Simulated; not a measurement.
In doubt: masses and optical values from hybrid runs of this build are listed as unsure (in some of the runs), which bears on the screening that GW takes from such a start.

Consider Ge3H (hydrogen-terminated (001) film, symmetric dihydride, 12 layers).

The cell holds 16 atoms: 12 Ge and 4 H. Cell: a = 4.001 Å, b = 4.001 Å, c = 57.900 Å, α = 90.0°, β = 90.0°, γ = 90.0°. It derives from Ge. Vacuum lies along c.

```xyz
16
Lattice="4.0008 0.0000 0.0000 0.0000 4.0008 0.0000 0.0000 0.0000 57.9000" Properties=species:S:1:pos:R:3
Ge    0.0000    0.0000   21.2015
Ge    4.0008    2.0004   22.5847
Ge    2.0004    2.0004   23.9970
Ge    2.0004    4.0008   25.4097
Ge    0.0000    0.0000   26.8253
Ge    4.0008    2.0004   28.2417
Ge    2.0004    2.0004   29.6583
Ge    2.0004    4.0008   31.0747
Ge    0.0000    0.0000   32.4903
Ge    4.0008    2.0004   33.9030
Ge    2.0004    2.0004   35.3153
Ge    2.0004    4.0008   36.6985
H     1.2196    4.0008   20.2660
H     2.7812    4.0008   20.2660
H     0.7808    4.0008   37.6340
H     3.2200    0.0000   37.6340
```

The structure was relaxed with PBEsol (ions only). The runs that relaxed it are not among those shown.

Gaps computed with an electronic-structure code without a self-energy: HSE06 1.43 eV.

Q: What gap should G0W0 on HSE06 give (4×4×1 mesh, 635 empty bands, screening to 45 eV, PAW set soft_1 files)?

About 1.39 eV: on its mesh the run moves the gap from 1.46 eV by −0.06 eV. A band edge moves to another state on the way. Bands and cutoff are finite, so the gap is not at the basis limit. The miss can reach some tenths of an eV and take either sign; the mesh is an error of its own. In a film the band edges may be surface states, so its gap need not approach the bulk's. At these cutoffs the gaps of films stand short of the band limit, often by tenths of an eV, while the trend with thickness is less touched. In a film the band edges may be surface states, so its gap need not approach the bulk's. At these cutoffs the gaps of films stand short of the band limit, often by tenths of an eV, while the trend with thickness is less touched. The mesh in the plane is coarse for a sheet; gap and any exciton binding can still move on denser ones. The many-body steps are scalar-relativistic: spin-orbit coupling is not in them.

Wall times of the underlying runs (HSE06, Ge3H, 16 atoms, cutoff 420 eV), all on 1 × NVIDIA H100 80GB HBM3 (shared by up to 6 runs) with 3 threads of AMD EPYC 7R13 (Zen 3), shared host:

| run | k-mesh | empty bands | screening cutoff | frequencies | wall time |
| --- | --- | --- | --- | --- | --- |
| SCF and bands | 6×6×1 | – | – | – | 3.9 min |
| G0W0 | 4×4×1 | 635 | 45 eV | contour deformation | 7.3 min |

[Paths, hosts, dates, memory and timing lines, banners, echoed tables and standing remarks are left out of the program output.]

[Logs are printed without paths, hosts, clocks, repeated set-up lines and the standing remarks that a program may print on its own settings, such as how far it seeks lower states.]

[Runs of the session that timed out or met a known fault of the program may be left out.]

[Cells called generated may have been cut or substituted from an entry of the Crystallography Open Database or the Materials Project.]

[Hosts, paths, dates, database ids (printed as entryN), source tags and the programs' standing remarks are cut or masked in the printed files.]
